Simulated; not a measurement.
**Transmission past a defect: InAs wire along [110], 2 atoms a period, H-terminated, Fe placed on top of one In**

Aim: how much does this defect scatter, and at which energies?

Main program and level: unnamed code; DFT PBE, plane waves, PAW; relaxation of a wire's period, in the first sound run; inputs show where later runs differ.

**1. The starting structure**

The cell holds 6 atoms: 4 H, 1 In and 1 As. Cell: a = 10.270 Å, b = 9.707 Å, c = 4.377 Å, α = 90.0°, β = 90.0°, γ = 90.0°. Vacuum lies along a and b. The structure's axis is c.

**2. Relaxation of atoms and period**

Band widths follow the bond lengths, so the wire is relaxed first. The atoms and the third cell vector are free; the box across stays fixed as vacuum. A Fermi-Dirac smearing is set since the result may be a metal. The pressure printed is a third of the stress's trace over the whole box, vacuum included; only the stress along the axis is relaxed.

The input, input.yaml:

```yaml
crystal:
  lattice:
    - [10.27, 0.0, 0.0]
    - [0.0, 9.707, 0.0]
    - [0.0, 0.0, 4.3769909755]
  atoms:
    - { symbol: H, position: [0.331061344, 0.649709264, 0.0] }
    - { symbol: In, position: [0.431127895, 0.499985981, 0.0] }
    - { symbol: As, position: [0.581809492, 0.499985981, 0.5] }
    - { symbol: H, position: [0.668946095, 0.369608964, 0.5] }
    - { symbol: H, position: [0.668946095, 0.630362997, 0.5] }
    - { symbol: H, position: [0.331061344, 0.350262697, 0.0] }
kpoints:
  mp_grid: { grid: [1, 1, 19] }
scf:
  occupations: { method: fermi_dirac, width: 0.05 }
hamiltonian:
  xc: pbe
relax:
  cell: { fix: [a, b, alpha, beta, gamma] }
  max_steps: 60
```

Started as:

```console
$ dft run input.yaml --threads 4 --pin off --max-ram 16384MiB --backend cpu --events-out ev --progress --plain --runs-dir out
```

Numbers of over 12 decimals in the logs are rounded to 6 here.

What it wrote:

```text
Engine: dft, aarch64-unknown-linux-gnu
Pseudopotentials: kind: paw
Pseudopotential: H, paw, valence charge 1, recommended cutoff 420 eV (normal), H.paw
Pseudopotential: In, paw, valence charge 13, recommended cutoff 420 eV (normal), In.paw
Pseudopotential: As, paw, valence charge 15, recommended cutoff 420 eV (normal), As.paw
Functional definition: PBE
  parameter kappa = 0.804
  parameter beta = 0.066725
  exchange = pbe_x(kappa = kappa, mu = beta*pi^2/3)
  correlation = pbe_c(beta = beta)
Crystal: 6 atoms, lattice volume = 436.346 Å³
Basis set: ecut = 420 eV, 8549 PW (Γ), exchange–correlation on 144×144×60 points (8 copies of the dense FFT grid, shifted against one another)
Bands: 22, of which v1, the nominal top of the filled ones, is band 16 counted from 1 (15 counted from 0)
Symmetry: 4 space group operations
Space group: Pmm2 (ITA 25), of the structure as read, at distance tolerance 7.6e-5 Å
k-points: 10 of 19
Non-local potential: H, projectors of the file, l = 0: 2, l = 1: 1
Non-local potential: In, projectors of the file, l = 0: 2, l = 1: 2, l = 2: 2, l = 3: 2
Non-local potential: As, projectors of the file, l = 0: 2, l = 1: 2, l = 2: 3, l = 3: 1
PAW form: soft (Blöchl's): semilocal exchange-correlation on the pseudo side does not see the compensation charge
PAW one-centre angular grid: H, 110 points (default); XC on 64 Gauss nodes
PAW one-centre angular grid: In, 590 points (default); XC on 64 Gauss nodes
PAW one-centre angular grid: As, 590 points (default); XC on 64 Gauss nodes
Initial density: superposition of atomic densities (neutral atoms: chi_scale 0, normalization atom), corrected by the library's trained network
Initial wavefunctions: pseudopotential atomic-orbital guess
Functional: x = pbe(κ = 0.804, μ = 0.219515), c = pbe(β = 0.066725)
SCF iter   1: F=—  HF=-10516.187507 eV  |F-HF|=—  |Δ(HF+E_count)|=         —  Δρ=2.20e-3  dr2=7.73e-2  ethr=1.77e-3  ⟨swp⟩=7.1  Hψ=1286  notcnv=0
preconditioner: auto → Resta (q_TF=auto, 1.765 Å⁻¹)  ε∞=1.4  [insulator: Δε(μ)=3.163 eV  Ē_g=13.120 eV  σ=0.050 eV  W_gap=1.00  n_scr=38 (ndim 8)  ℏωp=8.3 eV  f_vac=0.712  D(μ)=0.00/eV (n_scr^D=0)  ε∞_Penn≈1.4  vacuum switching on, ρ_ref=1.2e-2 e/Å³]
SCF iter   2: F=—  HF=-10516.167517 eV  |F-HF|=—  |Δ(HF+E_count)|=   2.00e-2  Δρ=7.58e-4  dr2=4.68e-3  ethr=2.42e-4  ⟨swp⟩=3.0  Hψ=426  notcnv=0  defer=12
SCF iter   3: F=—  HF=-10516.168030 eV  |F-HF|=—  |Δ(HF+E_count)|=   5.13e-4  Δρ=3.48e-4  dr2=8.54e-4  ethr=1.46e-5  ⟨swp⟩=3.0  Hψ=402  notcnv=0  defer=12
SCF iter   4: F=—  HF=-10516.168772 eV  |F-HF|=—  |Δ(HF+E_count)|=   7.42e-4  Δρ=8.74e-5  dr2=6.59e-5  ethr=2.67e-6  ⟨swp⟩=2.1  Hψ=278  notcnv=0  defer=12
SCF iter   5: F=—  HF=-10516.168890 eV  |F-HF|=—  |Δ(HF+E_count)|=   1.18e-4  Δρ=2.15e-5  dr2=2.39e-6  ethr=2.06e-7  ⟨swp⟩=2.0  Hψ=413  notcnv=0  defer=12
SCF iter   6: F=—  HF=-10516.168893 eV  |F-HF|=—  |Δ(HF+E_count)|=   2.25e-6  Δρ=5.78e-6  dr2=1.19e-7  ethr=7.46e-9  ⟨swp⟩=3.0  Hψ=320  notcnv=0  defer=12
SCF iter   7: F=-10516.168893 eV  HF=-10516.168893 eV  |F-HF|=4.77e-9  |Δ(HF+E_count)|=   1.46e-7  Δρ=1.38e-6  dr2=9.21e-9  ethr=3.13e-10  ⟨swp⟩=4.2  Hψ=692  notcnv=0
SCF 1 converged in 7 iterations: F = -10516.168893 eV  dr2 = 9.21e-9
  greatest PAW one-centre occupation: 0.999 electrons in one spin orbital (limit 2), on the As atom at site 2 (counted from 0), in its partial waves of l = 2
relax step   1: F+E_penalty+E_count = -10516.16889284 eV  Δ(F+E_penalty+E_count) = +0.000e0 eV  max|allowed force component| = 9.286e-1 eV/Å  Δτ_max = 0.0000 Å  P = -0.336 GPa  Ω = 436.346 Å³  fix = [a, b, alpha, beta, gamma]  reactions: a -0.354, b -0.829 GPa  (7 SCF iters, dr2 threshold 1.00e-7 eV, accepted)
Crystal: 6 atoms, lattice volume = 438.153 Å³
Basis set: ecut = 420 eV, 8585 PW (Γ), exchange–correlation on 144×144×60 points (8 copies of the dense FFT grid, shifted against one another)
Initial density: handed on by an earlier stage of this run
Initial wavefunctions: those handed on with the density
iter 1 solved again at ethr=7.86e-4 eV; its pass at ethr=3.10e-3 eV (dr2=2.52e-1 eV) is discarded
SCF iter   1: F=—  HF=-10516.402851 eV  |F-HF|=—  |Δ(HF+E_count)|=         —  Δρ=7.07e-3  dr2=2.53e-1  ethr=7.86e-4  ⟨swp⟩=1.0  Hψ=1426  notcnv=0
preconditioner: auto → Resta (q_TF=auto, 1.764 Å⁻¹)  ε∞=1.4  [insulator: Δε(μ)=3.521 eV  Ē_g=13.126 eV  σ=0.050 eV  W_gap=1.00  n_scr=38 (ndim 8)  ℏωp=8.3 eV  f_vac=0.717  D(μ)=0.00/eV (n_scr^D=0)  ε∞_Penn≈1.4  vacuum switching on, ρ_ref=1.2e-2 e/Å³]
SCF iter   2: F=—  HF=-10516.342008 eV  |F-HF|=—  |Δ(HF+E_count)|=   6.08e-2  Δρ=3.65e-3  dr2=3.08e-2  ethr=7.86e-4  ⟨swp⟩=3.2  Hψ=387  notcnv=0
SCF iter   3: F=—  HF=-10516.339923 eV  |F-HF|=—  |Δ(HF+E_count)|=   2.08e-3  Δρ=1.26e-3  dr2=3.92e-3  ethr=9.63e-5  ⟨swp⟩=3.0  Hψ=500  notcnv=0  defer=18
SCF iter   4: F=—  HF=-10516.340258 eV  |F-HF|=—  |Δ(HF+E_count)|=   3.35e-4  Δρ=1.86e-4  dr2=1.19e-4  ethr=1.23e-5  ⟨swp⟩=2.5  Hψ=307  notcnv=0  defer=18
SCF iter   5: F=—  HF=-10516.340316 eV  |F-HF|=—  |Δ(HF+E_count)|=   5.82e-5  Δρ=4.71e-5  dr2=1.03e-5  ethr=3.71e-7  ⟨swp⟩=2.0  Hψ=362  notcnv=0  defer=18
SCF iter   6: F=-10516.340318 eV  HF=-10516.340318 eV  |F-HF|=9.02e-9  |Δ(HF+E_count)|=   1.41e-6  Δρ=8.93e-6  dr2=3.98e-7  ethr=1.87e-9  ⟨swp⟩=3.2  Hψ=864  notcnv=0
SCF 2 converged in 6 iterations: F = -10516.340318 eV  dr2 = 3.98e-7
relax step   2: F+E_penalty+E_count = -10516.34031773 eV  Δ(F+E_penalty+E_count) = -1.714e-1 eV  max|allowed force component| = 8.496e-1 eV/Å  Δτ_max = 0.1951 Å  P = -0.129 GPa  Ω = 438.153 Å³  energy of the carried Pulay correction = -2.344e-4 eV  fix = [a, b, alpha, beta, gamma]  reactions: a -0.394, b -0.304 GPa  (6 SCF iters, dr2 threshold 6.00e-7 eV, accepted)
Crystal: 6 atoms, lattice volume = 442.709 Å³
Basis set: ecut = 420 eV, 8649 PW (Γ), exchange–correlation on 144×144×60 points (8 copies of the dense FFT grid, shifted against one another)
iter 1 solved again at ethr=6.94e-5 eV; its pass at ethr=3.10e-3 eV (dr2=2.22e-2 eV) is discarded
SCF iter   1: F=—  HF=-10516.385740 eV  |F-HF|=—  |Δ(HF+E_count)|=         —  Δρ=2.44e-3  dr2=2.26e-2  ethr=6.94e-5  ⟨swp⟩=1.1  Hψ=1315  notcnv=0
preconditioner: auto → Resta (q_TF=auto, 1.761 Å⁻¹)  ε∞=1.4  [insulator: Δε(μ)=3.387 eV  Ē_g=13.303 eV  σ=0.050 eV  W_gap=1.00  n_scr=38 (ndim 8)  ℏωp=8.3 eV  f_vac=0.722  D(μ)=0.00/eV (n_scr^D=0)  ε∞_Penn≈1.4  vacuum switching on, ρ_ref=1.3e-2 e/Å³]
SCF iter   2: F=—  HF=-10516.381296 eV  |F-HF|=—  |Δ(HF+E_count)|=   4.44e-3  Δρ=1.21e-3  dr2=3.25e-3  ethr=6.94e-5  ⟨swp⟩=2.1  Hψ=318  notcnv=0
SCF iter   3: F=—  HF=-10516.381193 eV  |F-HF|=—  |Δ(HF+E_count)|=   1.03e-4  Δρ=3.37e-4  dr2=3.87e-4  ethr=1.02e-5  ⟨swp⟩=3.0  Hψ=346  notcnv=0
SCF iter   4: F=—  HF=-10516.381208 eV  |F-HF|=—  |Δ(HF+E_count)|=   1.58e-5  Δρ=4.62e-5  dr2=9.74e-6  ethr=1.21e-6  ⟨swp⟩=2.0  Hψ=269  notcnv=0
SCF iter   5: F=—  HF=-10516.381212 eV  |F-HF|=—  |Δ(HF+E_count)|=   3.04e-6  Δρ=1.44e-5  dr2=1.36e-6  ethr=3.04e-8  ⟨swp⟩=2.0  Hψ=380  notcnv=0
SCF iter   6: F=-10516.381211 eV  HF=-10516.381211 eV  |F-HF|=4.26e-9  |Δ(HF+E_count)|=   3.19e-7  Δρ=2.57e-6  dr2=2.34e-8  ethr=1.87e-9  ⟨swp⟩=5.1  Hψ=763  notcnv=0
SCF 3 converged in 6 iterations: F = -10516.381211 eV  dr2 = 2.34e-8
relax step   3: F+E_penalty+E_count = -10516.38121121 eV  Δ(F+E_penalty+E_count) = -4.089e-2 eV  max|allowed force component| = 1.232e-1 eV/Å  Δτ_max = 0.0685 Å  P = +0.158 GPa  Ω = 442.709 Å³  energy of the carried Pulay correction = -8.212e-4 eV  fix = [a, b, alpha, beta, gamma]  reactions: a +0.084, b +0.175 GPa  (6 SCF iters, dr2 threshold 6.00e-7 eV, accepted)
[...]
relax step   4: F+E_penalty+E_count = -10516.38506958 eV  Δ(F+E_penalty+E_count) = -3.858e-3 eV  max|allowed force component| = 9.962e-2 eV/Å  Δτ_max = 0.0136 Å  P = +0.031 GPa  Ω = 445.444 Å³  energy of the carried Pulay correction = -1.171e-3 eV  fix = [a, b, alpha, beta, gamma]  reactions: a -0.025, b +0.043 GPa  (5 SCF iters, dr2 threshold 6.00e-7 eV, accepted)
[...]
relax step   5: F+E_penalty+E_count = -10516.38680610 eV  Δ(F+E_penalty+E_count) = -1.737e-3 eV  max|allowed force component| = 2.947e-2 eV/Å  Δτ_max = 0.0175 Å  P = +0.003 GPa  Ω = 448.859 Å³  energy of the carried Pulay correction = -1.604e-3 eV  fix = [a, b, alpha, beta, gamma]  reactions: a -0.012, b -0.026 GPa  (5 SCF iters, dr2 threshold 6.00e-7 eV, accepted)
[...]
relax step   6: F+E_penalty+E_count = -10516.38706915 eV  Δ(F+E_penalty+E_count) = -2.631e-4 eV  max|allowed force component| = 1.277e-2 eV/Å  Δτ_max = 0.0066 Å  P = -0.002 GPa  Ω = 451.299 Å³  energy of the carried Pulay correction = -1.911e-3 eV  fix = [a, b, alpha, beta, gamma]  reactions: a -0.009, b -0.006 GPa  (5 SCF iters, dr2 threshold 5.43e-8 eV, accepted)
[...]
relax step   7: F+E_penalty+E_count = -10516.38705218 eV  Δ(F+E_penalty+E_count) = +1.697e-5 eV  max|allowed force component| = 1.987e-4 eV/Å  Δτ_max = 0.0013 Å  P = +0.001 GPa  Ω = 451.672 Å³  energy of the carried Pulay correction = -1.958e-3 eV  fix = [a, b, alpha, beta, gamma]  reactions: a -0.008, b +0.009 GPa  (4 SCF iters, dr2 threshold 1.02e-8 eV, accepted)
Basis set: ecut = 420 eV, 8845 PW (Γ), exchange–correlation on 144×144×64 points (8 copies of the dense FFT grid, shifted against one another)
Initial wavefunctions: pseudopotential atomic-orbital guess (no wavefunctions were taken with the density)
iter 1 solved again at ethr=5.61e-8 eV; its pass at ethr=3.10e-3 eV (dr2=1.79e-5 eV) is discarded
SCF iter   1: F=—  HF=-10516.387504 eV  |F-HF|=—  |Δ(HF+E_count)|=         —  Δρ=8.24e-5  dr2=1.85e-6  ethr=5.61e-8  ⟨swp⟩=3.4  Hψ=1838  notcnv=0
SCF iter   2: F=—  HF=-10516.388887 eV  |F-HF|=—  |Δ(HF+E_count)|=   1.38e-3  Δρ=4.13e-5  dr2=4.34e-7  ethr=5.78e-9  ⟨swp⟩=3.0  Hψ=431  notcnv=0
SCF iter   3: F=—  HF=-10516.389537 eV  |F-HF|=—  |Δ(HF+E_count)|=   6.50e-4  Δρ=6.00e-6  dr2=4.19e-8  ethr=1.36e-9  ⟨swp⟩=2.9  Hψ=326  notcnv=0
SCF iter   4: F=—  HF=-10516.389553 eV  |F-HF|=—  |Δ(HF+E_count)|=   1.65e-5  Δρ=1.09e-6  dr2=3.33e-9  ethr=1.31e-10  ⟨swp⟩=2.3  Hψ=383  notcnv=0
SCF iter   5: F=—  HF=-10516.389554 eV  |F-HF|=—  |Δ(HF+E_count)|=   6.74e-7  Δρ=2.60e-7  dr2=3.05e-10  ethr=1.04e-11  ⟨swp⟩=2.1  Hψ=281  notcnv=0
SCF iter   6: F=-10516.389554 eV  HF=-10516.389554 eV  |F-HF|=4.10e-9  |Δ(HF+E_count)|=   5.97e-9  Δρ=7.30e-8  dr2=1.77e-11  ethr=1.00e-12  ⟨swp⟩=5.0  Hψ=740  notcnv=0
SCF 8 converged in 6 iterations: F = -10516.389554 eV  dr2 = 1.77e-11
relax step   8: F+E_penalty+E_count = -10516.38955385 eV  Δ(F+E_penalty+E_count) = -2.502e-3 eV  max|allowed force component| = 1.063e-3 eV/Å  Δτ_max = 0.0000 Å  P = +0.005 GPa  Ω = 451.672 Å³  fix = [a, b, alpha, beta, gamma]  reactions: a -0.007, b +0.009 GPa  stress off target by 1.08e-2 GPa on what of the cell is left free  SCF on the basis re-selected at this cell (its energy is not comparable with the rows above)  (6 SCF iters)
basis re-selected at this cell: Δ(F+E_penalty+E_count) = -2.502e-3 eV, ΔP = +0.004 GPa vs the last step (what re-selecting the basis moved, of the pressure what is left beyond the Pulay correction that the steps carried, after the strain that the cell walked since its last selection, with what the two solves' SCF thresholds leave and, on support functions, any second-order correction that the steps lacked; it is no measure of the basis error at this ecutwfc). The dense FFT grid was sized anew with the basis: this SCF ran on 72×72×32 points, the steps before it on 72×72×30, so part of this shift can come from that change (see relax.cell in the input reference). [rest of the remark cut]
SCF converged after 6 iterations
Free energy (F): -10516.389554 eV
Harris-Foulkes:  -10516.389554 eV  (|F-HF|=4.10e-9)
Internal energy: -10516.389554 eV  (E = F + TS)
E sigma→0 (E₀):  -10516.389554 eV
Fermi energy:    -2.625224 eV
--- Per-component energies (eV) ---
  E_band       = -648.772149
  E_kinetic    = 396.689414
  E_local      = -8171.008521  (includes V_loc(G=0)·N_el)
  E_nonlocal   = -297.136501
  E_hartree    = 3859.865806
  E_xc         = -327.752256
  E_vxc        = -221.261129  (∫ρ·V_xc dr)
  E_paw        = -5993.278566  (= ΣΔE_a)
  E_vpaw       = -75.782368  (= ΣTr[D̂ρ^β])
  E_aug_tail   = -0.004566  (compensation charges beyond the density's cutoff)
  E_ewald      = 16.235635
  E_smearing   = -0.000000  (= −TS)
  E_closure    = -0.000000  (closes the sum)
  Σ components = -10516.389554   (vs F -10516.389554, Δ=0.00e0)
--- Forces (eV/Å), atoms counted from 1 ---
  atom   1  H      0.00026949    -0.00046329     0.00000000
  atom   2  In    -0.00038091     0.00000000     0.00000000
  atom   3  As     0.00106290     0.00000000     0.00000000
  atom   4  H     -0.00060999     0.00065822     0.00000000
  atom   5  H     -0.00060999    -0.00065822     0.00000000
  atom   6  H      0.00026949     0.00046329     0.00000000
  max |Σ_I F_I| component: 9.86e-7 eV/Å
--- Stress (GPa, compression-positive) ---
       -0.006597       0.000000       0.000000
        0.000000       0.009287       0.000000
        0.000000       0.000000       0.010826
  P = ⅓ Tr σ = 0.0045 GPa (0.045 kbar)
--- Relaxed structure (7 steps of the walk, 7 accepted, 1 SCFs on fresh bases) ---
  F+E_penalty+E_count = -10516.38955385 eV   max|allowed force component| = 1.063e-3 eV/Å   (the final SCF, on the basis selected at the relaxed cell)
  cell:  # Å, volume = 451.6716 Å³
    - [10.27, 0.0, 0.0]
    - [0.0, 9.707, 0.0]
    - [0.0, 0.0, 4.530720]
  atoms:
    - { symbol: H, position: [0.347769, 0.660773, 0.0] }
    - { symbol: In, position: [0.420752, 0.499986, 0.0] }
    - { symbol: As, position: [0.566916, 0.499986, 0.5] }
    - { symbol: H, position: [0.664874, 0.382971, 0.5] }
    - { symbol: H, position: [0.664874, 0.617001, 0.5] }
    - { symbol: H, position: [0.347769, 0.339199, 0.0] }
```

It took 19 s on 4 threads of Arm Neoverse V1, shared host; peak memory 0.68 GiB; 68 s of CPU time.

The steps of the relaxation:

| step | energy less that of the first step (eV) | largest force component (eV/Å) | pressure (GPa) | volume (Å³) |
| --- | --- | --- | --- | --- |
| 1 | 0.0000 | 0.9286 | -0.34 | 436.35 |
| 2 | -0.1714 | 0.8496 | -0.13 | 438.15 |
| 3 | -0.2123 | 0.1232 | 0.16 | 442.71 |
| 4 | -0.2162 | 0.0996 | 0.03 | 445.44 |
| 5 | -0.2179 | 0.0295 | 0.00 | 448.86 |
| 6 | -0.2182 | 0.0128 | 0.00 | 451.30 |
| 7 | -0.2182 | 0.0002 | 0.00 | 451.67 |
| 8* | -0.2207 | 0.0011 | 0.00 | 451.67 |

Relaxation steps marked * repeat the geometry before them on a plane-wave basis chosen anew for their cell, so energy and pressure can jump there.

Forces are held to the 4 operations that the run works with; a distortion that breaks them can't arise in this run.

```
cell as run  before  after  change
      c (Å)   4.377  4.531  +3.5 %
```

The atoms that moved most (Å, along periodic axes as changes of fractional coordinates times the final cell, across vacuum about the mean position):

| atom | dx | dy | dz | length |
| --- | --- | --- | --- | --- |
| H1 | 0.172 | 0.107 | 0.000 | 0.202 |
| H6 | 0.172 | -0.107 | 0.000 | 0.202 |
| As3 | -0.153 | 0.000 | 0.000 | 0.153 |
| H4 | -0.042 | 0.130 | 0.000 | 0.136 |
| H5 | -0.042 | -0.130 | 0.000 | 0.136 |
| In2 | -0.107 | 0.000 | 0.000 | 0.107 |

The relaxed structure:

```cif
data_structure
_symmetry_space_group_name_H-M 'P 1'
_symmetry_Int_Tables_number 1
_cell_length_a 10.2700
_cell_length_b 9.7070
_cell_length_c 4.5307
_cell_angle_alpha 90.000
_cell_angle_beta 90.000
_cell_angle_gamma 90.000
_cell_volume 451.67
loop_
_atom_site_label
_atom_site_type_symbol
_atom_site_fract_x
_atom_site_fract_y
_atom_site_fract_z
_atom_site_occupancy
H1 H 0.34777 0.66077 0.00000 1
In2 In 0.42075 0.49999 0.00000 1
As3 As 0.56692 0.49999 0.50000 1
H4 H 0.66487 0.38297 0.50000 1
H5 H 0.66487 0.61700 0.50000 1
H6 H 0.34777 0.33920 0.00000 1
```

Numbers from this step:

| Property | Result |
| --- | --- |
| cell length along the wire | 4.531 Å |

The cell's length comes to 4.531 Å with spin left out.

(Continued in part 2 of 3.)

[Logs are printed without paths, hosts, clocks, repeated set-up lines and the standing remarks that a program may print on its own settings, such as how far it seeks lower states.]

[Hosts, paths, dates, database ids (printed as entryN), source tags and the programs' standing remarks are cut or masked in the printed files.]
